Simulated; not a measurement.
# Random alloy of the polar orthorhombic (Pca2_1) HfO2 with Si on Hf sites line, x = 0.1875 (96 atoms): relaxation and levels of theory

Which bonds does the relaxation leave, and how do the Kohn-Sham gap, forces and pressure change with k-mesh and functional?

Calculated with an electronic-structure code: Kohn-Sham DFT, PBE, PAW (set soft_2), plane waves; cutoff 420 eV, k-mesh 2×2×2, fermi-dirac smearing of 0.025 eV.

**The cell**

The cell holds 96 atoms: 26 Hf, 6 Si and 64 O. Cell: a = 10.401 Å, b = 9.967 Å, c = 10.026 Å, α = 90.0°, β = 90.0°, γ = 90.0°. It derives from HfO2 (polar orthorhombic (Pca2_1) HfO2 with Si on Hf sites) and SiO2, repeated 2×2×2. Polar orthorhombic (Pca2_1) HfO2 with Si on Hf sites: 96 atoms, 6 of 32 Hf sites given to Si at random, cell and internal coordinates interpolated linearly between the end members (Vegard's rule); not relaxed, displaced by a Gaussian of 0.02 Å. Lattice constants are starting values near those of PBE.

Cell and atoms were relaxed with PBE. The walk converged after 21 steps by the program's count, with a largest force component of 0.0119 eV/Å; it began at an r.m.s. force component of 0.97 eV/Å. The edges went from 10.401, 9.967, 10.026 to 10.694, 10.067, 10.190 Å, and the volume from 10.827 to 11.400 Å³ an atom (+5.3 %).

The input of the reference single point:

```yaml
crystal:
  lattice:
    - [10.68791, -0.11236, 0.35551]
    - [-0.10767, 10.06638, 0.05299]
    - [0.3427, 0.0533, 10.18452]
  atoms:
    - { symbol: Hf, position: [0.0021, 0.11162, 0.13788] }
    - { symbol: Hf, position: [0.48798, 0.3718, 0.43818] }
    - { symbol: Si, position: [0.29366, 0.38594, 0.14834] }
    - { symbol: Hf, position: [0.23869, 0.17444, 0.39033] }
    [... 90 atom lines left out ...]
    - { symbol: O, position: [0.59803, 0.73004, 0.54385] }
    - { symbol: O, position: [0.88692, 0.71699, 0.75394] }
kpoints:
  mp_grid: { grid: [2, 2, 2] }
hamiltonian:
  xc: pbe
scf:
  occupations: { method: fermi_dirac, width: 0.025 }
output:
  forces: true
  stress: true
  populations: true
  dos:
    method: { smearing: { sigma: 0.08 } }
    de: 0.05
    projected: { site_lists: { Hf: [Hf], O: [O], Si: [Si] } }
  eigenvalues: true
  write_density: true
  write_potential: true
  volumetric_format: npy
```

**Bonds after relaxation**

Bonds by pair of elements; cutoffs follow the first minimum of g(r), held within bounds set by covalent radii, and pairs that aren't listed don't count as bonded:

| pair A-B | cutoff (Å) | bonds | mean length (Å) | spread (Å) | shortest (Å) | B about A | A about B |
| --- | --- | --- | --- | --- | --- | --- | --- |
| O-Hf | 2.82 | 181 | 2.19 | 0.158 | 1.99 | 2.83 | 6.96 |
| O-Si | 2.16 | 28 | 1.73 | 0.084 | 1.61 | 0.438 | 4.67 |

How many atoms have how many bonded neighbours:

| element | mean | 2 | 3 | 4 | 5 | 6 | 7 | 8 |
| --- | --- | --- | --- | --- | --- | --- | --- | --- |
| Hf | 6.96 | 0 | 0 | 0 | 0 | 6 | 15 | 5 |
| O | 3.27 | 1 | 45 | 18 | 0 | 0 | 0 | 0 |
| Si | 4.67 | 0 | 0 | 3 | 2 | 1 | 0 | 0 |

**Levels of theory**

Single points at the relaxed geometry:

```
functional  k-mesh  Kohn-Sham gap (eV)  pressure (GPa)  r.m.s. force component (eV/Å)  SCF cycles   time
       PBE   2×2×2               3.993            0.00                          0.003          10   11 s
       PBE   2×3×3               3.993            0.00                          0.003          10   17 s
       PBE   1×1×1               3.985            0.02                          0.011          10  4.8 s
     HSE06   1×1×1               5.668           -5.94                          0.117          21   53 s
    r2SCAN   2×2×2               4.490           -5.86                          0.084          10   13 s
    PBEsol   2×2×2               3.905           -6.76                          0.050          10  9.2 s
```

The gap is that between the highest filled and lowest empty Kohn-Sham level on the run's k-points. Cutoffs: 420 eV for PBE, HSE06 and PBEsol; 500 eV for r2SCAN.

**Findings**

The relaxation changed a cell angle by 3.8°, the edge ratios by 1.8 % and moved atoms by 0.53 Å r.m.s., so the cell may have left the structure that it is named for. The Kohn-Sham gap is 3.99 eV with PBE on the 2×2×2 mesh and 3.99 eV on 2×3×3. On the 1×1×1 mesh HSE06 changes the gap by +1.68 eV against PBE. Carrying that shift over to the 2×3×3 mesh gives 3.99 + 1.68 = 5.67 eV, an estimate that takes the shift to be alike at all k-points. On the reference's mesh the gap changes with r2SCAN by +0.50 eV and PBEsol by -0.09 eV. Against the reference the pressure changes with r2SCAN by -5.9 GPa and PBEsol by -6.8 GPa; a negative change means a smaller volume than PBE would take. The denser mesh moves the energy by -0.0 meV/atom and the pressure by -0.00 GPa.

Limits: All single points share the geometry relaxed with PBE. One random arrangement of the atoms on their sites. Spin–orbit coupling is left out, which matters for the levels of the heavy elements. In some runs the program notes that the exchange threshold is loose for the stress and the SCF threshold is loose for the stress.

Measured cost of this study's runs, whether or not they are used above (Hf13Si3O32, 96 atoms), all on 1 × NVIDIA H100 80GB HBM3 with 6 threads of AMD EPYC 7R13 (Zen 3), shared host:

| run | level | k-mesh | cutoff | wall time |
| --- | --- | --- | --- | --- |
| SCF | PBE | 2×2×2 | 420 eV | 6.7 s |
| cell relaxation | PBE | 2×2×2 | 420 eV | 91 s |
| SCF and DOS | PBE | 2×2×2 | 420 eV | 11 s |
| SCF and DOS | PBE | 2×3×3 | 420 eV | 17 s |
| SCF and DOS | PBE | 1×1×1 | 420 eV | 4.8 s |
| SCF and DOS | HSE06 | 1×1×1 | 420 eV | 53 s |
| SCF and DOS | r2SCAN | 2×2×2 | 500 eV | 13 s |
| SCF and DOS | PBEsol | 2×2×2 | 420 eV | 9.2 s |

[Logs are printed without paths, hosts, clocks, repeated set-up lines and the standing remarks that a program may print on its own settings, such as how far it seeks lower states.]

[Hosts, paths, dates, database ids (printed as entryN), source tags and the programs' standing remarks are cut or masked in the printed files.]
